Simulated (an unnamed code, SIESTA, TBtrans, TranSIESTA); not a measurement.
# Transport through C3 chain between two Re chains (relaxed at zero bias, lead layers held), part 2 of 5

A study of how the conductance of C3 chain between two Re chains (relaxed at zero bias, lead layers held) changes with the level of theory. The current runs along the third cell vector; the first and last atoms are layers of the leads.

SIESTA 5.4.2, the unnamed code, TranSIESTA 5.4.2 and TBtrans 5.4.2; PBE, numerical atomic orbitals (DZP), PseudoDojo norm-conserving files converted to PSML; other levels are named step by step (the session's first sound run).

So far. Step 2 (Relaxing the channel): The path lists 13 of the run's 14 geometries; the energy of the last one is missing from the table. From the first geometry to the last the energy changes by -1.41 eV.

## Step 3: The same cell by plane waves

This step: PBE, plane waves with PAW; transmission by layers (unnamed code).

Plane waves have no basis tied to the atoms, so this run checks the orbital bases from outside. It uses PAW potentials and a periodic cell whose end atoms stand for the leads. Level: PBE, plane waves with PAW; transmission by layers.

Input file input.yaml:

```yaml
crystal:
  lattice:
    - [9.0, 0.0, 0.0]
    - [0.0, 9.0, 0.0]
    - [0.0, 0.0, 30.733]
  atoms:
    - { symbol: Re, position: [0.5000000001, 0.5000000001, 0.0366056031] }
    - { symbol: Re, position: [0.5000000001, 0.5000000001, 0.1098168093] }
    - { symbol: Re, position: [0.5000000001, 0.5000000001, 0.1830280155] }
    - { symbol: Re, position: [0.5000000001, 0.5000000001, 0.2562392217] }
    - { symbol: Re, position: [0.5000000002, 0.5, 0.3281132038] }
    - { symbol: Re, position: [0.5, 0.4999999997, 0.3975563183] }
    - { symbol: C, position: [0.5, 0.5000000003, 0.4578615259] }
    - { symbol: C, position: [0.5000000002, 0.4999999999, 0.5000078112] }
    - { symbol: C, position: [0.5000000004, 0.5000000003, 0.5421474868] }
    - { symbol: Re, position: [0.4999999997, 0.5, 0.602458416] }
    - { symbol: Re, position: [0.5000000007, 0.4999999995, 0.6718960633] }
    - { symbol: Re, position: [0.5000000001, 0.5000000001, 0.7437607785] }
    - { symbol: Re, position: [0.5000000001, 0.5000000001, 0.8169719847] }
    - { symbol: Re, position: [0.5000000001, 0.5000000001, 0.8901831909] }
    - { symbol: Re, position: [0.5000000001, 0.5000000001, 0.9633943971] }
kpoints:
  mp_grid: { grid: [1, 1, 3] }
hamiltonian:
  xc: pbe
scf:
  occupations: { method: fermi_dirac, width: 0.05 }
output:
  transmission:
    leads: [[0, 1]]
    e_range: [-2.0, 2.0]
    de: 0.05
    kmesh: [1, 1]
    reduced_basis: true
  write_potential: true
  write_density: true
  volumetric_format: npy
```

The run is started by

```bash
$ dft run input.yaml --threads 4 --pin off --max-ram 7168MiB --backend cpu --events-out ev --progress --plain --runs-dir out
```

Numbers of over 12 decimals in the logs are rounded to 6 here.

Output:

```text
Warning: the atoms were moved onto the symmetric positions of the space group found under crystal.symmetry.tolerance 1.0e-5 (fractional; no operation is sought that the atoms, as they stand in a round, miss by more than twice it, and no atom is moved by as much as it), and the run uses the moved positions. Before a round's move an operation carried an atom to 3.13e-4 Å from where it should land, the largest such dist [...]
Engine: dft, aarch64-unknown-linux-gnu
Pseudopotentials: kind: paw
Pseudopotential: Re, paw, valence charge 15, recommended cutoff 420 eV (normal), Re.paw
Pseudopotential: C, paw, valence charge 4, recommended cutoff 420 eV (normal), C.paw
Functional definition: PBE
  parameter kappa = 0.804
  parameter beta = 0.066725
  exchange = pbe_x(kappa = kappa, mu = beta*pi^2/3)
  correlation = pbe_c(beta = beta)
Crystal: 15 atoms, lattice volume = 2489.373 Å³
Basis set: ecut = 420 eV, 48515 PW (Γ)
Bands: 116, of which v1, the nominal top of the filled ones, is band 96 counted from 1 (95 counted from 0)
Symmetry: 16 space group operations
Space group: P4/mmm (ITA 123), of the structure as read, at distance tolerance 1.4e-4 Å
k-points: 2 of 3
Non-local potential: Re, projectors of the file, l = 0: 3, l = 1: 2, l = 2: 2, l = 3: 1
Non-local potential: C, projectors of the file, l = 0: 2, l = 1: 2, l = 2: 1
PAW form: soft (Blöchl's): semilocal exchange-correlation on the pseudo side does not see the compensation charge
PAW one-centre angular grid: Re, 590 points (default); XC on 64 Gauss nodes
PAW one-centre angular grid: C, 110 points (default); XC on 64 Gauss nodes
Initial density: superposition of atomic densities (neutral atoms: chi_scale 0, normalization atom), corrected by the library's trained network
Initial wavefunctions: pseudopotential atomic-orbital guess
Functional: x = pbe(κ = 0.804, μ = 0.219515), c = pbe(β = 0.066725)
SCF iter   1: F=—  HF=-131100.839063 eV  |F-HF|=—  |Δ(HF+E_count)|=         —  Δρ=6.83e-3  dr2=3.47e0  ethr=1.77e-3  ⟨swp⟩=7.5  Hψ=938  notcnv=0
preconditioner: auto → LDOS  [insulator: Δε(μ)=0.197 eV  Ē_g=3.283 eV  σ=0.050 eV  W_gap=0.52  n_scr=260 (ndim 8)  ℏωp=7.2 eV  f_vac=0.736  D(μ)=25.81/eV (n_scr^D=92)  ε∞_Penn≈5.8  β→1.0]
SCF iter   2: F=—  HF=-131102.292418 eV  |F-HF|=—  |Δ(HF+E_count)|=    1.45e0  Δρ=1.71e-2  dr2=2.09e1  ethr=1.77e-3  ⟨swp⟩=3.0  Hψ=417  notcnv=0  recentre
SCF iter   3: F=—  HF=-131100.794709 eV  |F-HF|=—  |Δ(HF+E_count)|=    1.50e0  Δρ=3.94e-3  dr2=1.29e0  ethr=1.77e-3  ⟨swp⟩=3.0  Hψ=379  notcnv=0
SCF iter   4: F=—  HF=-131100.943287 eV  |F-HF|=—  |Δ(HF+E_count)|=   1.49e-1  Δρ=1.04e-3  dr2=5.71e-2  ethr=6.72e-4  ⟨swp⟩=2.0  Hψ=294  notcnv=0
SCF iter   5: F=—  HF=-131100.948579 eV  |F-HF|=—  |Δ(HF+E_count)|=   5.29e-3  Δρ=3.82e-4  dr2=1.53e-2  ethr=2.97e-5  ⟨swp⟩=2.0  Hψ=316  notcnv=0
SCF iter   6: F=—  HF=-131100.948695 eV  |F-HF|=—  |Δ(HF+E_count)|=   1.16e-4  Δρ=2.20e-4  dr2=3.88e-3  ethr=7.96e-6  ⟨swp⟩=1.0  Hψ=232  notcnv=0
SCF iter   7: F=—  HF=-131100.948968 eV  |F-HF|=—  |Δ(HF+E_count)|=   2.72e-4  Δρ=9.32e-5  dr2=1.01e-3  ethr=2.02e-6  ⟨swp⟩=2.0  Hψ=234  notcnv=0
SCF iter   8: F=—  HF=-131100.948963 eV  |F-HF|=—  |Δ(HF+E_count)|=   4.92e-6  Δρ=4.14e-5  dr2=1.04e-4  ethr=5.26e-7  ⟨swp⟩=2.0  Hψ=265  notcnv=0
SCF iter   9: F=—  HF=-131100.948963 eV  |F-HF|=—  |Δ(HF+E_count)|=   3.97e-7  Δρ=1.91e-5  dr2=2.75e-5  ethr=5.39e-8  ⟨swp⟩=2.0  Hψ=310  notcnv=0
SCF iter  10: F=—  HF=-131100.950260 eV  |F-HF|=—  |Δ(HF+E_count)|=   1.30e-3  Δρ=7.17e-6  dr2=2.55e-6  ethr=1.43e-8  ⟨swp⟩=2.0  Hψ=297  notcnv=0
SCF iter  11: F=—  HF=-131100.950261 eV  |F-HF|=—  |Δ(HF+E_count)|=   9.31e-7  Δρ=3.12e-6  dr2=7.50e-7  ethr=1.33e-9  ⟨swp⟩=2.0  Hψ=322  notcnv=0
SCF iter  12: F=-131100.950261 eV  HF=-131100.950261 eV  |F-HF|=5.69e-8  |Δ(HF+E_count)|=   4.62e-8  Δρ=8.73e-7  dr2=6.59e-8  ethr=5.21e-11  ⟨swp⟩=1.5  Hψ=596  notcnv=0
smearing: bands 95 to 96 share 2.344 electrons (they would hold 2.000 with every lower band full and every higher one empty; bands counted from 0; each is filled to between 0.5832 and 0.5894 of a full level; at each k-point the levels lie within 9.4e-4 eV, against a smearing width of 0.0500 eV). The entropy term TS of this state is 0.2090 eV
SCF 1 converged in 12 iterations: F = -131100.950261 eV  dr2 = 6.59e-8
  greatest PAW one-centre occupation: 1.000 electrons in one spin orbital (limit 2), on the Re atom at site 12 (counted from 0), in its partial waves of l = 0
transmission: 39 of 234 steps passed
transmission: 78 of 234 steps passed
[...]
transmission: 234 of 234 steps passed
WARN: The output density's exchange-correlation potential varies sharply where the density is thin. Do not read a vacuum level from v_tot or v_xc, or from such a field of the output density. On a cell that repeats whose density bears no net charge and no dipole along the vacuum's axis use v_es (v_loc + v_h of the components); under efield.dipole_correction with no amplitude use v_es + v_field, which holds any externa [...]
SCF converged after 12 iterations
Free energy (F): -131100.950261 eV
Harris-Foulkes:  -131100.950261 eV  (|F-HF|=5.69e-8)
Internal energy: -131100.741308 eV  (E = F + TS)
E sigma→0 (E₀):  -131100.845785 eV
Entropy (-TS):   -0.208953 eV (-13.930 meV/atom)
Fermi energy:    -2.890571 eV
--- Per-component energies (eV) ---
  E_band       = -5727.513868
  E_kinetic    = 6699.093270
  E_local      = -51200.664090  (includes V_loc(G=0)·N_el)
  E_nonlocal   = 748.945284
  E_hartree    = 21760.790985
  E_xc         = -4919.138102
  E_vxc        = -3730.378699  (∫ρ·V_xc dr)
  E_paw        = -104227.541931  (= ΣΔE_a)
  E_vpaw       = -1766.106422  (= ΣTr[D̂ρ^β])
  E_aug_tail   = -0.000902  (compensation charges beyond the density's cutoff)
  E_ewald      = 37.774176
  E_smearing   = -0.208953  (= −TS)
  E_closure    = -0.000000  (closes the sum)
  Σ components = -131100.950261   (vs F -131100.950261, Δ=0.00e0)
--- Band table (eV) ---
  k-point 0: bands = [... 92 lower, -3.1983, -3.1971, -2.9489, -2.9086, -2.9077, -2.6479, -2.6473, -2.5802, ... 16 higher]
  k-point 1: bands = [... 92 lower, -3.0968, -3.0968, -2.9830, -2.9083, -2.9074, -2.6484, -2.6477, -2.6303, ... 16 higher]
--- Transmission ---
  basis      : 717 plane waves across, 39 finite elements along
  points     : 1, standing for a mesh of 1 x 1
  energies   : 81 from -2.000000 to 2.000000 eV about the Fermi level, 0.050000 eV apart; the leads are filled to 0.000000 eV, and channels, transmission and decay are at 0.000000 eV
  crystal 0  : Re1, at the sites [0, 1], period 2.2500 Å, over 18.00 Å; its Hamiltonian steps by up to 20.6 meV
    offset         : up to 0.0000 Å between an atom of the period and one for which it stands
    channels       : 6.000000e0 a spin
    conductance    : none, the energies end too early or step too widely for 300 K: set another output.transmission.e_range or a lower de, or, where they end at an eighth of basis.ecutwfc, a higher one
  junction   : crystal 0 to crystal 0, 0.70 to 29.18 Å
    transmission   : 2.000976e0 a spin
    error estimate : 3.268449e-4 a spin from the reduction of the transverse basis, at the most 4.802820e-4 at 1.850000 eV
    conductance    : none, the energies end too early or step too widely for 300 K: set another output.transmission.e_range or a lower de, or, where they end at an eighth of basis.ecutwfc, a higher one
```

Run time: 85 s. Hardware: 4 threads of Arm Neoverse V1, shared host; peak memory 3 GiB; 4.2 min of CPU time.

Numbers from this step:

| Item | Value |
| --- | --- |
| free energy | -131100.9503 eV |
| transmission at the Fermi level | 2.001 |

One spin. Table of transmission by energy, zero at the Fermi level:

| energy (eV) | transmission |
| --- | --- |
| -2.00 | 1.07 |
| -1.85 | 1.15 |
| -1.70 | 1.26 |
| -1.60 | 1.34 |
| -1.45 | 1.47 |
| -1.30 | 1.61 |
| -1.15 | 1.73 |
| -1.05 | 1.81 |
| -0.90 | 1.89 |
| -0.75 | 1.95 |
| -0.60 | 1.98 |
| -0.50 | 2.00 |
| -0.35 | 2.01 |
| -0.25 | 2.01 |
| -0.20 | 2.01 |
| -0.05 | 2.01 |
| 0.00 | 2.00 |
| 0.05 | 1.99 |
| 0.20 | 1.97 |
| 0.35 | 1.92 |
| 0.50 | 1.85 |
| 0.60 | 1.79 |
| 0.75 | 1.70 |
| 0.90 | 1.59 |
| 1.05 | 1.48 |
| 1.15 | 1.41 |
| 1.30 | 1.30 |
| 1.45 | 1.20 |
| 1.60 | 1.10 |
| 1.70 | 1.02 |
| 1.85 | 0.880 |
| 2.00 | 0.677 |

One spin. Table of open channels of the lead by energy, zero at the Fermi level:

| energy (eV) | open channels of the lead |
| --- | --- |
| -2.00 | 4 |
| -1.90 | 4 |
| -1.80 | 4 |
| -1.70 | 4 |
| -1.55 | 4 |
| -1.45 | 4 |
| -1.35 | 4 |
| -1.25 | 4 |
| -1.15 | 6 |
| -1.05 | 6 |
| -0.90 | 6 |
| -0.80 | 6 |
| -0.70 | 6 |
| -0.60 | 6 |
| -0.50 | 6 |
| -0.40 | 6 |
| -0.25 | 6 |
| -0.15 | 6 |
| -0.05 | 6 |
| 0.00 | 6 |
| 0.05 | 6 |
| 0.15 | 6 |
| 0.25 | 6 |
| 0.40 | 6 |
| 0.50 | 6 |
| 0.60 | 6 |
| 0.70 | 6 |
| 0.80 | 6 |
| 0.90 | 6 |
| 1.05 | 6 |
| 1.15 | 4 |
| 1.25 | 4 |
| 1.35 | 4 |
| 1.45 | 4 |
| 1.55 | 4 |
| 1.70 | 4 |
| 1.80 | 4 |
| 1.90 | 4 |
| 2.00 | 3 |

The transmission at the Fermi level is 2.00.

At the Fermi level the transmission is 2.00.

## Step 4: Bulk run of the lead

This step: PBE, numerical atomic orbitals (DZP), PseudoDojo norm-conserving files converted to PSML; periodic bulk run (SIESTA 5.4.2).

System of this step: principal layer of the lead. The cell holds 4 atoms: 4 Re. Its edges and angles: a = 9.000 Å, b = 9.000 Å, c = 9.000 Å, α = 90.0°, β = 90.0°, γ = 90.0°. Vacuum lies along a and b. The structure's axis is c.

The half-infinite leads enter through self-energies, which come from the Hamiltonian of one bulk principal layer. This run also gives the lead's Fermi level, to which the junction is matched.

Input file ELEC.fdf:

```
SystemLabel ELEC
NumberOfAtoms 4
NumberOfSpecies 2
%block ChemicalSpeciesLabel
  1 75 Re
  2 6 C
%endblock ChemicalSpeciesLabel
LatticeConstant 1.0 Ang
%block LatticeVectors
  9.000000 0.000000 0.000000
  0.000000 9.000000 0.000000
  0.000000 0.000000 9.000000
%endblock LatticeVectors
AtomicCoordinatesFormat Ang
%block AtomicCoordinatesAndAtomicSpecies
  4.500000 4.500000 1.125000 1
  4.500000 4.500000 3.375000 1
  4.500000 4.500000 5.625000 1
  4.500000 4.500000 7.875000 1
%endblock AtomicCoordinatesAndAtomicSpecies
XC.Functional GGA
XC.Authors PBE
PAO.BasisSize DZP
PAO.EnergyShift 0.01 Ry
PAO.SplitNorm 0.15
Mesh.Cutoff 300 Ry
ElectronicTemperature 300 K
Spin non-polarized
MaxSCFIterations 200
SCF.MustConverge true
SCF.DM.Tolerance 0.0001
SCF.H.Tolerance 0.001 eV
SCF.Mixer.Method Pulay
SCF.Mixer.Weight 0.1
SCF.Mixer.History 10
WriteMullikenPop 1
%block kgrid.MonkhorstPack
  1 0 0 0.0
  0 1 0 0.0
  0 0 34 0.0
%endblock kgrid.MonkhorstPack
Diag.ParallelOverK true
TS.HS.Save true
TS.DE.Save true
```

The run is started by

```bash
$ OMP_NUM_THREADS=1 mpirun -n 4 siesta ELEC.fdf > dzp.lead.out
```

Output:

```text
[set-up: chosen lines alone; mixer, timer, moment and ruler lines and repeats of a warning are left out throughout]
                           *  WELCOME TO SIESTA  *
reinit: Reading from file ELEC.fdf
reinit: System Label: ELEC
Semicore shell(s) with  8 electrons included in the valence for Re
%block PAO.Basis                 # Define Basis set
# WARNING: This information might be incomplete!
Re                    5                    # Species label, number of l-shells
 n=5   0   1                         # n, l, Nzeta
   2.694
   1.000
 n=6   0   2                         # n, l, Nzeta
   6.393      4.691
   1.000      1.000
 n=5   1   1                         # n, l, Nzeta
   3.189
   1.000
 n=6   1   1                         # n, l, Nzeta
   6.393
   1.000
 n=5   2   2                         # n, l, Nzeta
   5.328      3.659
   1.000      1.000
C                     2                    # Species label, number of l-shells
 n=2   0   2                         # n, l, Nzeta
   4.484      3.048
   1.000      1.000
 n=2   1   2 P   1                   # n, l, Nzeta, Polarization, NzetaPol
   5.436      3.692
   1.000      1.000
%endblock PAO.Basis
siesta: System type = chain
initatomlists: Number of atoms, orbitals, and projectors:      4    76   128
redata: Spin configuration                          = none
redata: Mesh Cutoff                                 =   300.0000 Ry
redata: Max. number of SCF Iter                     =      200
Total number of electrons:    60.000000
siesta: k-grid: Number of k-points = 18
Attempting to read DM from file... Failed...
InitMesh: MESH = 96 x 96 x 96 = 884736
InitMesh: Mesh cutoff (required, used) =   300.000   314.456 Ry
[...]
iscf     Eharris(eV)        E_KS(eV)     FreeEng(eV)     dDmax    Ef(eV) dHmax(eV)
   scf:    1    -9400.206094    -9412.920390    -9412.936719  0.993569 -1.690473  9.717961
   scf:    2    -9416.734410    -9414.898302    -9414.914727  0.148121 -2.160000  7.557606
   scf:    3    -9419.237173    -9417.865371    -9417.880647  0.448640 -3.801483  0.291082
   scf:    4    -9417.884532    -9417.875277    -9417.891816  0.007029 -3.793775  0.158544
   scf:    5    -9417.876567    -9417.877137    -9417.896188  0.011568 -3.773559  0.067594
   scf:    6    -9417.874592    -9417.875946    -9417.895070  0.003015 -3.760571  0.126838
   scf:    7    -9417.879953    -9417.878869    -9417.896738  0.010319 -3.788438  0.054426
   scf:    8    -9417.878855    -9417.878863    -9417.896781  0.000230 -3.788327  0.051502
   scf:    9    -9417.878626    -9417.878772    -9417.897026  0.001755 -3.783903  0.018045
   scf:   10    -9417.878596    -9417.878688    -9417.897058  0.000700 -3.782051  0.004481
mix: Pulay -- inversion failed, > SVD [rank/size] 5 / 9
   scf:   11    -9417.878642    -9417.878665    -9417.897060  0.000149 -3.781685  0.001724
   scf:   12    -9417.878634    -9417.878650    -9417.897060  0.000093 -3.781469  0.000089
SCF Convergence by DM+H criterion
max |DM_out - DM_in|         :     0.0000929787
max |H_out - H_in|      (eV) :     0.0000887203
SCF cycle converged after 12 iterations
[...]
siesta: E_KS(eV) =            -9417.8786
[...]
Max    0.000000    constrained
[...]
siesta: Final energy (eV):
siesta:  Band Struct. =   -1921.475629
siesta:       Kinetic =    2619.136722
siesta:       Hartree =    6890.192768
siesta:         Edftu =       0.000000
siesta:       Eso     =       0.000000
siesta:    Ext. field =       0.000000
siesta:         Exch. =   -1752.618160
siesta:         Corr. =    -121.146825
siesta:     Bulk bias =       0.000000
siesta:   Exch.-corr. =   -1873.764985
siesta:  Ion-electron =  -16952.736848
siesta:       Ion-ion =    -100.706306
siesta:       Ekinion =       0.000000
siesta: D3 dispersion =       0.000000
siesta:         Total =   -9417.878650
siesta:         Fermi =      -3.781469
[...]
WARNING: BASIS_ENTHALPY and BASIS_HARRIS_ENTHALPY files are deprecated. They will be removed in future releases.
[...]
Mulliken Atomic Populations:
Atom #   charge [q] valence [e]  Species
     1    -0.000001   15.000001  Re
     2     0.000001   14.999999  Re
     3    -0.000001   15.000001  Re
     4     0.000001   14.999999  Re
--------------------
 Total     0.000000
[...]
Job completed
Job completed
```

Numbers from this step:

```
free energy                                    : -9417.8971 eV
Fermi energy                                   : -3.781 eV
orbitals                                       : 76
largest coupling past the next principal layer : 0 eV
```

SIESTA lists orbital radii in bohr. The longest on the lead's atoms, 6.39 bohr, is 3.38 Å, so two such orbitals overlap up to 6.77 Å; the nearest atoms of layers two apart are 11.25 Å apart. The projectors of the pseudopotentials let the Hamiltonian reach a little farther than the overlap.

The open system couples each principal layer to its neighbours alone. The stored Hamiltonian has no element past the next layer.

(Part 2 of 5 ends here.)

[Logs are printed without paths, hosts, clocks, repeated set-up lines and the standing remarks that a program may print on its own settings, such as how far it seeks lower states.]

[Hosts, paths, dates, database ids (printed as entryN), source tags and the programs' standing remarks are cut or masked in the printed files.]

[The hand estimate by Mott's formula is printed only where it lies within 25 % of the full integral.]
